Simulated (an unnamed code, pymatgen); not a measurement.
# What cell gives these lines?

Radiation: Cu Kα (mean) X-rays, λ = 1.54184 Å. One phase. Its formula is NaCu2Se2. Its calculated density is 5.42 g/cm³.

Simulated with pymatgen: kinematic powder X-ray diffraction, neutral independent atoms without anomalous dispersion, Lorentz-polarisation factor of an unpolarised beam without monochromator; isotropic B of 1.05 Å² (Se), 0.91 Å² (Cu) and 1.15 Å² (Na). Listed are lines of intensity 0.1 or more between 5° and 70°, the first 20.

```
2θ (°)   d (Å)      I
13.533  6.5432  100.0
24.398  3.6484   38.7
31.221  2.8648   71.2
33.351  2.6866    1.2
33.358  2.6860    1.2
36.142  2.4852   21.0
36.149  2.4848   21.0
41.398  2.1811    1.3
41.916  2.1553   12.8
43.592  2.0762   40.4
43.598  2.0760   40.4
47.890  1.8995   42.3
49.999  1.8242   12.4
54.165  1.6933   12.3
54.170  1.6932   12.3
54.456  1.6850    3.6
54.466  1.6847    3.6
54.722  1.6774    8.0
56.234  1.6358   11.0
58.278  1.5832    9.9
```

Q: What are the crystal system, the lattice parameters and the possible space groups?

The lines index on orthorhombic axes, where 1/d² = h²/a² + k²/b² + l²/c². Least squares over the listed lines gives 1/a² = 0.034652, 1/b² = 0.034637 and 1/c² = 0.005839 Å⁻².

```
2θ (°)  1/d² obs  hkl  1/d² calc
13.533   0.02336  002    0.02336
24.398   0.07513  111    0.07513
31.221   0.12184  113    0.12184
33.351   0.13855  020    0.13855
33.358   0.13860  200    0.13861
36.142   0.16190  022    0.16191
36.149   0.16196  202    0.16196
41.398   0.21021  006    0.21021
41.916   0.21527  115    0.21527
43.592   0.23197  024    0.23198
43.598   0.23203  204    0.23203
47.890   0.27716  220    0.27716
49.999   0.30051  222    0.30051
54.165   0.34876  026    0.34876
54.170   0.34882  206    0.34882
54.456   0.35223  131    0.35223
54.466   0.35235  311    0.35234
54.722   0.35541  117    0.35541
56.234   0.37370  008    0.37371
58.278   0.39895  133    0.39894
```

Cell: a = 5.3720 Å, b = 5.3731 Å, c = 13.0865 Å; volume 377.7 Å³. The axes may be named in another order, which changes the symbols below.

All indices obey h, k, l all odd or all even, so the lattice is face-centred (F). The space group sets no further condition on zones or rows. Absences alone leave F222, F2mm, Fm2m, Fmm2 and Fmmm; intensities must choose among them.

Z = ρV/(1.6605 M) = 5.42 × 377.7/(1.6605 × 308.00) = 4.00, so Z = 4.

The pattern was computed from this structure, NaCu₂Se₂, Fmmm (no. 69):

| site | atom | x | y | z |
| --- | --- | --- | --- | --- |
| 8i | Se | 1/2 | 0 | 0.3661 |
| 8f | Cu | 3/4 | 1/4 | 1/4 |
| 4b | Na | 1/2 | 0 | 0 |

A made-up structure: cell and coordinates come from a PBEsol relaxation of a made-up starting structure.

Measured cost of the runs behind these results (NaCu2Se2), all on 4 threads of Arm Neoverse V2, shared host:

| program | run | level | atoms | k-mesh | cutoff | wall time |
| --- | --- | --- | --- | --- | --- | --- |
| pymatgen | X-ray powder pattern | – | – | – | – | 1.1 s |
| unnamed code | cell relaxation | PBEsol, spin-polarised | 5 | 7×7×7 | 420 eV | 56 s |

[Logs are printed without paths, hosts, clocks, repeated set-up lines and the standing remarks that a program may print on its own settings, such as how far it seeks lower states.]

[A formula made up here can match a known compound.]
